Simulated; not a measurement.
# CaO/NaF: band offsets and transmission through a thin layer, part 3 of 5

Wanted: offsets, T(E) and decay with thickness for CaO/NaF. The lead is CaO rock salt(001) and the layer set into it NaF rock salt(001), on a common net of side 3.369 Å (-1.4 % and +1.4 % against typed lattice constants near PBE's). Layer spacings come from each crystal relaxed along the normal on that net, and the joins take the mean spacing. The first steps treat the bulk crystals alone.

PBE DFT, plane waves, PAW files (the session's first sound run).

So far, slowest decay in the lead, at its filling level (Å⁻¹): step 6 (T(E) of the stack, stack CaO 8 / NaF 2, barrier thickness …) 0.299.

**7. Transmission through the layer, stack CaO 8 / NaF 3, barrier thickness 7.05 Å**

Level of this step: PBE DFT, plane waves, PAW files; ballistic transmission by layer matching, the first crystal as both leads.

System of this step: CaO (8) / NaF (3). The cell holds 22 atoms: 8 O, 8 Ca, 3 F and 3 Na. Its edges and angles: a = 3.369 Å, b = 3.369 Å, c = 26.596 Å, α = 86.4°, β = 86.4°, γ = 90.0°. Regions: 0: CaO, 16 atoms (8 O and 8 Ca); 1: NaF, 6 atoms (3 F and 3 Na). The structure's axis is c.

A thicker layer on the same net, with the same lead.

input.yaml reads:

```yaml
crystal:
  lattice:
    - [3.369, 0.0, 0.0]
    - [0.0, 3.369, 0.0]
    - [1.6845, 1.6845, 26.4892375793]
  atoms:
    - { symbol: O, position: [0.0, 0.0, 0.0] }
    - { symbol: Ca, position: [0.5, 0.5, 0.0] }
    - { symbol: O, position: [0.4540250001, 0.4540250001, 0.0919499998] }
    - { symbol: Ca, position: [-0.0459749999, -0.0459749999, 0.0919499998] }
    - { symbol: O, position: [-0.0919499998, -0.0919499998, 0.1838999996] }
    - { symbol: Ca, position: [0.4080500002, 0.4080500002, 0.1838999996] }
    - { symbol: O, position: [0.3620750003, 0.3620750003, 0.2758499995] }
    - { symbol: Ca, position: [-0.1379249997, -0.1379249997, 0.2758499995] }
    - { symbol: O, position: [-0.1838999996, -0.1838999996, 0.3677999993] }
    - { symbol: Ca, position: [0.3161000004, 0.3161000004, 0.3677999993] }
    - { symbol: O, position: [0.2701250004, 0.2701250004, 0.4597499991] }
    - { symbol: Ca, position: [-0.2298749996, -0.2298749996, 0.4597499991] }
    - { symbol: O, position: [-0.2758499995, -0.2758499995, 0.5516999989] }
    - { symbol: Ca, position: [0.2241500005, 0.2241500005, 0.5516999989] }
    - { symbol: O, position: [0.1781750006, 0.1781750006, 0.6436499988] }
    - { symbol: Ca, position: [-0.3218249994, -0.3218249994, 0.6436499988] }
    - { symbol: F, position: [-0.3668458328, -0.3668458328, 0.7336916656] }
    - { symbol: Na, position: [0.1331541672, 0.1331541672, 0.7336916656] }
    - { symbol: F, position: [0.0890875003, 0.0890875003, 0.8218249994] }
    - { symbol: Na, position: [-0.4109124997, -0.4109124997, 0.8218249994] }
    - { symbol: F, position: [-0.4549791666, -0.4549791666, 0.9099583332] }
    - { symbol: Na, position: [0.0450208334, 0.0450208334, 0.9099583332] }
kpoints:
  mp_grid: { grid: [8, 8, 1] }
scf:
  occupations: { method: fixed }
  max_iter: 120
hamiltonian:
  xc: pbe
output:
  eigenvalues: true
  transmission:
    leads: [[6, 8]]
    kpoints: [[0.0, 0.0], [0.5, 0.5]]
    e_range: [-1.5, 5.6]
    de: 0.09
  write_potential: true
  write_density: true
  volumetric_format: npy
  elf: true
```

The run is started by

```bash
dft run input.yaml --threads 4 --pin off --max-ram 10240MiB --backend cpu --events-out ev --progress --plain --runs-dir out
```

Numbers of over 12 decimals in the logs are rounded to 6 here.

Log:

```text
Warning: crystal.symmetry: narrowed to the stabiliser of the k-point mesh — unitary ops 16 → 4; excluded 12 operations that carry a point of the 8×8×1 mesh (shift [0, 0, 0]) off the mesh (the run samples exactly the mesh kpoints.mp_grid names, as under crystal.symmetry.detect: false, and its converged state has the mesh's symmetry, not the crystal's; ε∞, the Born charges and the force constants of a linear response (`dielectric:` by the response, `phonons.method: dfpt`) are averaged over those of the crystal's operations that the state keeps within a tolerance, where `mesh_tensors`, `unaveraged_element` or `gamma_mean_max_change_ev_ang2` stands beside them; [rest of the remark cut]
[...]
Crystal: 22 atoms, lattice volume = 300.657 Å³
Basis set: ecut = 420 eV, 5877 PW (Γ)
Bands: 110, of which v1, the nominal top of the filled ones, is band 88 counted from 1 (87 counted from 0)
Symmetry: 4 space group operations
k-points: 21 of 64
[...]
SCF iter   1: F=—  HF=-25993.835101 eV  |F-HF|=—  |Δ(HF+E_count)|=         —  Δρ=1.02e-3  dr2=2.92e-2  ethr=1.77e-3  ⟨swp⟩=5.2  Hψ=8543  notcnv=0  defer=393
[...]
SCF iter   8: F=-25993.826646 eV  HF=-25993.826646 eV  |F-HF|=5.83e-8  |Δ(HF+E_count)|=   1.59e-7  Δρ=5.52e-6  dr2=8.59e-8  ethr=5.68e-11  ⟨swp⟩=17.2  Hψ=12791  notcnv=0
SCF 1 converged in 8 iterations: F = -25993.826646 eV  dr2 = 8.59e-8
[...]
transmission: 12 of 86 steps passed
transmission: 20 of 86 steps passed
[...]
transmission: 86 of 86 steps passed
SCF converged after 8 iterations
Free energy (F): -25993.826646 eV
[...]
Internal energy: -25993.826646 eV  (E = F + TS)
E sigma→0 (E₀):  -25993.826646 eV
Fermi energy:    6.733080 eV
[...]
--- Band table (eV; the first three rows and the last of 21) ---
  k-point 0: bands = [... 84 lower, 6.7115, 6.7115, 6.7331, 6.7331, 9.9741, 10.4659, 10.6239, 10.8741, ... 18 higher]
  k-point 1: bands = [... 84 lower, 6.4701, 6.5168, 6.5350, 6.5515, 10.2904, 10.9044, 11.0503, 11.2801, ... 18 higher]
  k-point 2: bands = [... 84 lower, 6.1342, 6.1490, 6.1561, 6.3132, 11.1077, 11.9715, 12.0889, 12.2287, ... 18 higher]
  k-point 20: bands = [... 84 lower, 6.2623, 6.2633, 6.3062, 6.3063, 10.4949, 10.4951, 10.9160, 10.9165, ... 18 higher]
--- Transmission ---
  basis      : 97 plane waves across, 43 finite elements along
  points     : 2, as listed
[...]
channels       : 0.000000e0 a spin
[...]
slowest decay  : 0.2939 /Å at (0.0000, 0.0000)
  junction   : crystal 0 to crystal 0, 8.75 to 32.80 Å
    transmission   : 0.000000e0 a spin
[...]
```

The job ended after 14 s (4 threads of Arm Neoverse V2, shared host; peak memory 1.2 GiB; 55 s of CPU time).

Numbers from this step:

| Property | Result |
| --- | --- |
| free energy | -25993.8266 eV |
| Fermi energy | 6.733 eV |
| gap on the k-mesh | 3.241 eV |
| potential step in the lower lead | 0.9 meV |

One spin. Table of transmission, mean over the listed wavevectors by energy, zero at the highest filled level on the SCF mesh:

| energy (eV) | transmission, mean over the listed wavevectors |
| --- | --- |
| -1.5000 | 4.5e-4 |
| -1.2300 | 0.00187 |
| -0.9600 | 0.00221 |
| -0.7800 | 0.00214 |
| -0.5100 | 0.00180 |
| -0.2400 | 7.5e-4 |
| 0.0300 | 0 |
| 0.2100 | 0 |
| 0.4800 | 0 |
| 0.7500 | 0 |
| 1.0200 | 0 |
| 1.2900 | 0 |
| 1.4700 | 0 |
| 1.7400 | 0 |
| 2.0100 | 0 |
| 2.2800 | 0 |
| 2.4600 | 0 |
| 2.7300 | 0 |
| 3.0000 | 0 |
| 3.2700 | 0 |
| 3.5400 | 0 |
| 3.7200 | 3.9e-7 |
| 3.9900 | 1.3e-6 |
| 4.2600 | 2.0e-6 |
| 4.5300 | 2.4e-6 |
| 4.7100 | 2.7e-6 |
| 4.9800 | 0.227 |
| 5.2500 | 0.354 |
| 5.5200 | 0.438 |

Electrostatic potential energy in the ca plane at fractional y = 0.000, with atoms of O and Ca and Na within 0.2 Å of it. With pseudopotentials it is smooth inside the atoms' cores, unlike the true potential.

Ten even steps from '0' (-29 eV) to '9' (11 eV), each cell a mean:
```
99876678999999999999999887899985899851169970
99864468999999999888999999999999999987789997
99875468999999998888999999999999999999999999
99987789999999999888999999999999999999999999
99999999998888999999999999999999999999999999
89999999987567899999999888899999999998899999
89999999986336899858999743789964799875689999
99999999987446899847999610589810289730069982
99998899998778999989999742689820289710048950
```
Columns run along c (16.0 Å, from fractional 0.40 to 1.00 of the cell; values clipped at the 3rd and 97th percentile), rows up along a (3.4 Å). Atoms in or near the plane, at fractional coordinates: O at (0.00, 0.00), Na at (0.91, 0.05).

ELF in the ca plane at fractional y = 0.000, with atoms of O and Ca and Na within 0.2 Å of it. It is the smooth field of the valence electrons, not physical close to the nuclei.

Ten even steps from '0' (0.01) to '9' (0.83), each cell a mean:
```
72024420012211001233310012001699961156740598
82048851046764100000000000000256530013200489
72037740047876200110000121000001100000000246
31002210023443100000000121100000000000000011
00012211000110001222100000000011100000000000
00156763002552015777520011001466530000000134
00257875115995127999840366302799961035410478
00124553004784027999840477503898982166640599
30001110000221015899730267402899982264551697
```
Columns run along c (16.0 Å, from fractional 0.40 to 1.00 of the cell), rows up along a (3.4 Å). Atoms in or near the plane, at fractional coordinates: O at (0.00, 0.00), Na at (0.91, 0.05).

Valence density in the ca plane at fractional y = 0.000, with atoms of O and Ca and Na within 0.2 Å of it. It is the smooth field of the valence electrons, not physical close to the nuclei.

Ten steps, logarithmic in the rise over the least value, from '0' (0 e/Å³) to '9' (16 e/Å³), each cell a mean:
```
21023320001211001122100011100245420147731247
21124431012221000111000000000012100012210124
21123421012221000111000000000000000000000012
10012210011221000111000000000000000000000000
00011210001221001121100000000000000000000000
00012221012332001232100011000122100000000011
00012221013442112454210255201245420024310123
00012221012442112454211377411368631268841146
10011210001221001333210256311368631279951257
```
Columns run along c (16.0 Å, from fractional 0.40 to 1.00 of the cell), rows up along a (3.4 Å). Atoms in or near the plane, at fractional coordinates: O at (0.00, 0.00), Na at (0.91, 0.05).

At the listed wavevectors the lead's channels close after -0.06 eV and open again at +3.63 eV (grid energies). At +3.83 eV, 0.2 eV over the upper of these grid energies, the mean transmission is 7.6e-7, and at -0.26 eV it is 8.3e-4. In the worse lead the potential repeats within 0.9 meV, which the program lets pass.

**8. T(E) of the stack, stack CaO 8 / NaF 5, barrier thickness 11.72 Å**

System of this step: CaO (8) / NaF (5). The cell holds 26 atoms: 8 O, 8 Ca, 5 F and 5 Na. Cell: a = 3.369 Å, b = 3.369 Å, c = 31.249 Å, α = 86.9°, β = 86.9°, γ = 90.0°. Regions: 0: CaO, 16 atoms (8 O and 8 Ca); 1: NaF, 10 atoms (5 F and 5 Na). The structure's axis is c.

A thicker layer on the same net, with the same lead.

input.yaml reads:

```yaml
crystal:
  lattice:
    - [3.369, 0.0, 0.0]
    - [0.0, 3.369, 0.0]
    - [1.6845, 1.6845, 31.1584072151]
  atoms:
    - { symbol: O, position: [0.0, 0.0, 0.0] }
    - { symbol: Ca, position: [0.5, 0.5, 0.0] }
    - { symbol: O, position: [0.4609144753, 0.4609144753, 0.0781710494] }
    - { symbol: Ca, position: [-0.0390855247, -0.0390855247, 0.0781710494] }
    - { symbol: O, position: [-0.0781710494, -0.0781710494, 0.1563420989] }
    - { symbol: Ca, position: [0.4218289506, 0.4218289506, 0.1563420989] }
    - { symbol: O, position: [0.3827434258, 0.3827434258, 0.2345131483] }
    - { symbol: Ca, position: [-0.1172565742, -0.1172565742, 0.2345131483] }
    - { symbol: O, position: [-0.1563420989, -0.1563420989, 0.3126841977] }
    - { symbol: Ca, position: [0.3436579011, 0.3436579011, 0.3126841977] }
    - { symbol: O, position: [0.3045723764, 0.3045723764, 0.3908552472] }
    - { symbol: Ca, position: [-0.1954276236, -0.1954276236, 0.3908552472] }
    - { symbol: O, position: [-0.2345131483, -0.2345131483, 0.4690262966] }
    - { symbol: Ca, position: [0.2654868517, 0.2654868517, 0.4690262966] }
    - { symbol: O, position: [0.226401327, 0.226401327, 0.547197346] }
    - { symbol: Ca, position: [-0.273598673, -0.273598673, 0.547197346] }
    - { symbol: F, position: [-0.3118730156, -0.3118730156, 0.6237460312] }
    - { symbol: Na, position: [0.1881269844, 0.1881269844, 0.6237460312] }
    - { symbol: F, position: [0.1506638239, 0.1506638239, 0.6986723521] }
    - { symbol: Na, position: [-0.3493361761, -0.3493361761, 0.6986723521] }
    - { symbol: F, position: [-0.3867993365, -0.3867993365, 0.773598673] }
    - { symbol: Na, position: [0.1132006635, 0.1132006635, 0.773598673] }
    - { symbol: F, position: [0.075737503, 0.075737503, 0.8485249939] }
    - { symbol: Na, position: [-0.424262497, -0.424262497, 0.8485249939] }
    - { symbol: F, position: [-0.4617256574, -0.4617256574, 0.9234513148] }
    - { symbol: Na, position: [0.0382743426, 0.0382743426, 0.9234513148] }
kpoints:
  mp_grid: { grid: [8, 8, 1] }
scf:
  occupations: { method: fixed }
  max_iter: 120
hamiltonian:
  xc: pbe
output:
  eigenvalues: true
  transmission:
    leads: [[6, 8]]
    kpoints: [[0.0, 0.0], [0.5, 0.5]]
    e_range: [-1.5, 5.6]
    de: 0.09
  write_potential: true
  write_density: true
  volumetric_format: npy
```

Log:

```text
[...]
Crystal: 26 atoms, lattice volume = 353.653 Å³
Basis set: ecut = 420 eV, 6933 PW (Γ)
Bands: 130, of which v1, the nominal top of the filled ones, is band 104 counted from 1 (103 counted from 0)
Symmetry: 4 space group operations
k-points: 21 of 64
[...]
k-point 20: bands = [... 100 lower, 5.8408, 5.8410, 5.8844, 5.8844, 10.0731, 10.0731, 10.4943, 10.4943, ... 22 higher]
--- Transmission ---
  basis      : 97 plane waves across, 51 finite elements along
  points     : 2, as listed
[...]
channels       : 0.000000e0 a spin
[...]
slowest decay  : 0.2872 /Å at (0.0000, 0.0000)
  junction   : crystal 0 to crystal 0, 8.75 to 37.47 Å
    transmission   : 0.000000e0 a spin
[...]
[key lines of the parts left out:]
SCF converged after 9 iterations
Free energy (F): -30588.682459 eV
Fermi energy:    6.311155 eV
```

Run time: 20 s. Hardware: 4 threads; peak memory 1.5 GiB; 77 s of CPU time.

At the listed wavevectors the lead's channels close after -0.06 eV and open again at +3.63 eV (grid energies). At +3.83 eV, 0.2 eV over the upper of these grid energies, the mean transmission is 3.4e-11, and at -0.26 eV it is 6.6e-6. In the worse lead the potential repeats within 0.8 meV, which the program lets pass.

**9. T(E) of the stack, stack CaO 8 / NaF 7, barrier thickness 16.39 Å**

System of this step: CaO (8) / NaF (7). The cell holds 30 atoms: 8 O, 8 Ca, 7 F and 7 Na. Its edges and angles: a = 3.369 Å, b = 3.369 Å, c = 35.907 Å, α = 87.3°, β = 87.3°, γ = 90.0°. Regions: 0: CaO, 16 atoms (8 O and 8 Ca); 1: NaF, 14 atoms (7 F and 7 Na). The structure's axis is c.

A thicker layer on the same net, with the same lead.

input.yaml reads:

```yaml
crystal:
  lattice:
    - [3.369, 0.0, 0.0]
    - [0.0, 3.369, 0.0]
    - [1.6845, 1.6845, 35.8275768509]
  atoms:
    - { symbol: O, position: [0.0, 0.0, 0.0] }
    - { symbol: Ca, position: [0.5, 0.5, 0.0] }
    - { symbol: O, position: [0.4660082316, 0.4660082316, 0.0679835368] }
    - { symbol: Ca, position: [-0.0339917684, -0.0339917684, 0.0679835368] }
    - { symbol: O, position: [-0.0679835368, -0.0679835368, 0.1359670737] }
    - { symbol: Ca, position: [0.4320164632, 0.4320164632, 0.1359670737] }
    - { symbol: O, position: [0.3980246947, 0.3980246947, 0.2039506105] }
    - { symbol: Ca, position: [-0.1019753053, -0.1019753053, 0.2039506105] }
    - { symbol: O, position: [-0.1359670737, -0.1359670737, 0.2719341474] }
    - { symbol: Ca, position: [0.3640329263, 0.3640329263, 0.2719341474] }
    - { symbol: O, position: [0.3300411579, 0.3300411579, 0.3399176842] }
    - { symbol: Ca, position: [-0.1699588421, -0.1699588421, 0.3399176842] }
    - { symbol: O, position: [-0.2039506105, -0.2039506105, 0.407901221] }
    - { symbol: Ca, position: [0.2960493895, 0.2960493895, 0.407901221] }
    - { symbol: O, position: [0.2620576211, 0.2620576211, 0.4758847579] }
    - { symbol: Ca, position: [-0.2379423789, -0.2379423789, 0.4758847579] }
    - { symbol: F, position: [-0.2712286812, -0.2712286812, 0.5424573624] }
    - { symbol: Na, position: [0.2287713188, 0.2287713188, 0.5424573624] }
    - { symbol: F, position: [0.1961904827, 0.1961904827, 0.6076190346] }
    - { symbol: Na, position: [-0.3038095173, -0.3038095173, 0.6076190346] }
    - { symbol: F, position: [-0.3363903534, -0.3363903534, 0.6727807068] }
    - { symbol: Na, position: [0.1636096466, 0.1636096466, 0.6727807068] }
    - { symbol: F, position: [0.1310288105, 0.1310288105, 0.7379423789] }
    - { symbol: Na, position: [-0.3689711895, -0.3689711895, 0.7379423789] }
    - { symbol: F, position: [-0.4015520256, -0.4015520256, 0.8031040511] }
    - { symbol: Na, position: [0.0984479744, 0.0984479744, 0.8031040511] }
    - { symbol: F, position: [0.0658671383, 0.0658671383, 0.8682657233] }
    - { symbol: Na, position: [-0.4341328617, -0.4341328617, 0.8682657233] }
    - { symbol: F, position: [-0.4667136977, -0.4667136977, 0.9334273955] }
    - { symbol: Na, position: [0.0332863023, 0.0332863023, 0.9334273955] }
kpoints:
  mp_grid: { grid: [8, 8, 1] }
scf:
  occupations: { method: fixed }
  max_iter: 120
hamiltonian:
  xc: pbe
output:
  eigenvalues: true
  dos: { projected: true, e_range: [-5, 7], de: 0.05 }
  transmission:
    leads: [[6, 8]]
    kpoints: [[0.0, 0.0], [0.5, 0.5]]
    e_range: [-1.5, 5.6]
    de: 0.09
  write_potential: true
  write_density: true
  volumetric_format: npy
checkpoint:
  write: b7.run
  compress: false
  write_wavefunctions: false
```

Log:

```text
[...]
Crystal: 30 atoms, lattice volume = 406.649 Å³
Basis set: ecut = 420 eV, 7971 PW (Γ)
Bands: 150, of which v1, the nominal top of the filled ones, is band 120 counted from 1 (119 counted from 0)
Symmetry: 4 space group operations
k-points: 21 of 64
[...]
k-point 20: bands = [... 116 lower, 5.5288, 5.5288, 5.5722, 5.5723, 9.7609, 9.7609, 10.1823, 10.1823, ... 26 higher]
--- Transmission ---
  basis      : 97 plane waves across, 58 finite elements along
  points     : 2, as listed
[...]
channels       : 0.000000e0 a spin
[...]
slowest decay  : 0.2832 /Å at (0.0000, 0.0000)
  junction   : crystal 0 to crystal 0, 8.75 to 42.14 Å
    transmission   : 0.000000e0 a spin
[...]
[key lines of the parts left out:]
SCF converged after 9 iterations
Free energy (F): -35183.540311 eV
Fermi energy:    5.999136 eV
```

Run time: 29 s. Hardware: 4 threads; peak memory 1.8 GiB.

One spin. Table of transmission, mean over the listed wavevectors by energy, zero at the highest filled level on the SCF mesh:

| energy (eV) | transmission, mean over the listed wavevectors |
| --- | --- |
| -1.5000 | 3.0e-8 |
| -1.2300 | 1.1e-7 |
| -0.9600 | 1.2e-7 |
| -0.7800 | 1.2e-7 |
| -0.5100 | 9.4e-8 |
| -0.2400 | 4.9e-8 |
| 0.0300 | 0 |
| 0.2100 | 0 |
| 0.4800 | 0 |
| 0.7500 | 0 |
| 1.0200 | 0 |
| 1.2900 | 0 |
| 1.4700 | 0 |
| 1.7400 | 0 |
| 2.0100 | 0 |
| 2.2800 | 0 |
| 2.4600 | 0 |
| 2.7300 | 0 |
| 3.0000 | 0 |
| 3.2700 | 0 |
| 3.5400 | 0 |
| 3.7200 | 8.0e-16 |
| 3.9900 | 2.5e-15 |
| 4.2600 | 3.9e-15 |
| 4.5300 | 4.9e-15 |
| 4.7100 | 5.4e-15 |
| 4.9800 | 0.227 |
| 5.2500 | 0.397 |
| 5.5200 | 0.499 |

At the listed wavevectors the lead's channels close after -0.06 eV and open again at +3.63 eV (grid energies). At +3.83 eV, 0.2 eV over the upper of these grid energies, the mean transmission is 1.5e-15, and at -0.26 eV it is 5.3e-8. In the worse lead the potential repeats within 0.9 meV, which the program lets pass.

**10. Comparing the runs**

Times are for 4 threads of Arm Neoverse V2, shared host. Results by setting:

| no. | barrier thickness (Å) | potential step in the lower lead (meV) | time | memory (GiB) |
| --- | --- | --- | --- | --- |
| 1 | 4.72 | 1 | 9.3 s | 0.95 |
| 2 | 7.05 | 0.9 | 14 s | 1.2 |
| 3 | 11.72 | 0.8 | 20 s | 1.5 |
| 4 | 16.39 | 0.9 | 29 s | 1.8 |

The runs together. Table of transmission, mean over the listed wavevectors by energy, zero at the highest filled level on the SCF mesh:

| energy (eV) | 4.72 | 7.05 | 11.72 | 16.39 |
| --- | --- | --- | --- | --- |
| -1.500 | 0.00375 | 4.5e-4 | 3.6e-6 | 3.0e-8 |
| -0.960 | 0.0243 | 0.00221 | 1.6e-5 | 1.2e-7 |
| -0.510 | 0.0199 | 0.00180 | 1.2e-5 | 9.4e-8 |
| 0.030 | 0 | 0 | 0 | 0 |
| 0.480 | 0 | 0 | 0 | 0 |
| 1.020 | 0 | 0 | 0 | 0 |
| 1.470 | 0 | 0 | 0 | 0 |
| 2.010 | 0 | 0 | 0 | 0 |
| 2.460 | 0 | 0 | 0 | 0 |
| 3.000 | 0 | 0 | 0 | 0 |
| 3.540 | 0 | 0 | 0 | 0 |
| 3.990 | 2.0e-4 | 1.3e-6 | 5.6e-11 | 2.5e-15 |
| 4.530 | 3.8e-4 | 2.4e-6 | 1.1e-10 | 4.9e-15 |
| 4.980 | 0.500 | 0.227 | 0.227 | 0.227 |
| 5.520 | 0.475 | 0.438 | 0.476 | 0.499 |

**11. Aligning the bands**

This step: Band offsets by the line-up of averaged potentials, PBE DFT, plane waves, PAW files.

The middles of both crystals in the thickest stack are taken as bulk-like. The averaged potential there ties each bulk run's band edges to one scale.

align.yaml reads:

```yaml
offset:
  left: { bulk: { run: CaO.run }, window: [6.673, 11.544], period: 2.4357 }
  right: { bulk: { run: NaF.run }, window: [24.713, 29.382], period: 2.3346 }
  interface: { run: b7.run, axis: 3 }
```

The run is started by

```bash
dft align-bands align.yaml -- --threads 4 --pin off
```

Log:

```text
valence offset -3.341 eV, conduction offset -0.973 eV (right less left)
  left: levels by pbe on the potential of pbe; from 6.67 to 11.54 Å its average varies by 0.0003 eV and climbs by -0.0001; the bulk's density to 0.00 %
  right: levels by pbe on the potential of pbe; from 24.71 to 29.38 Å its average varies by 0.0002 eV and climbs by -0.0001; the bulk's density to 0.00 %
  line-up +2.0079 eV
```

Wall time 0.07 s (4 threads).

Numbers from this step:

```yaml
valence_band_offset: -3.341 eV
conduction_band_offset: -0.9731 eV
line_up_of_the_mean_potentials: 2.008 eV
climb_of_the_potential_across_the_left_window: -5.48e-5 eV
climb_of_the_potential_across_the_right_window: -8.71e-5 eV
```

The valence offset is -3.34 eV. Inside the windows the averaged potential varies by 3.0e-4 eV at most, within the program's limit of 0.03 eV. By hand: the valence edge lies +3.929 eV from the mean potential in the first crystal and -1.420 eV in the second, and the means differ by +2.008 eV across the join, so the offset is (-1.420) − (+3.929) + (+2.008) = -3.341 eV.

**12. The alignment as a diagram**

This step: Band alignment, PBE DFT, plane waves, PAW files.

No new run: the edges on one scale.

Band alignment, in eV, zero at the valence edge of the left side:

|  | conduction bottom | valence top |
| --- | --- | --- |
| CaO (PBE) | 3.62 | 0.00 |
| NaF (PBE) | 2.64 | -3.34 |

(Continued in part 4 of 5.)

[Logs are printed without paths, hosts, clocks, repeated set-up lines and the standing remarks that a program may print on its own settings, such as how far it seeks lower states.]

[Hosts, paths, dates, database ids (printed as entryN), source tags and the programs' standing remarks are cut or masked in the printed files.]
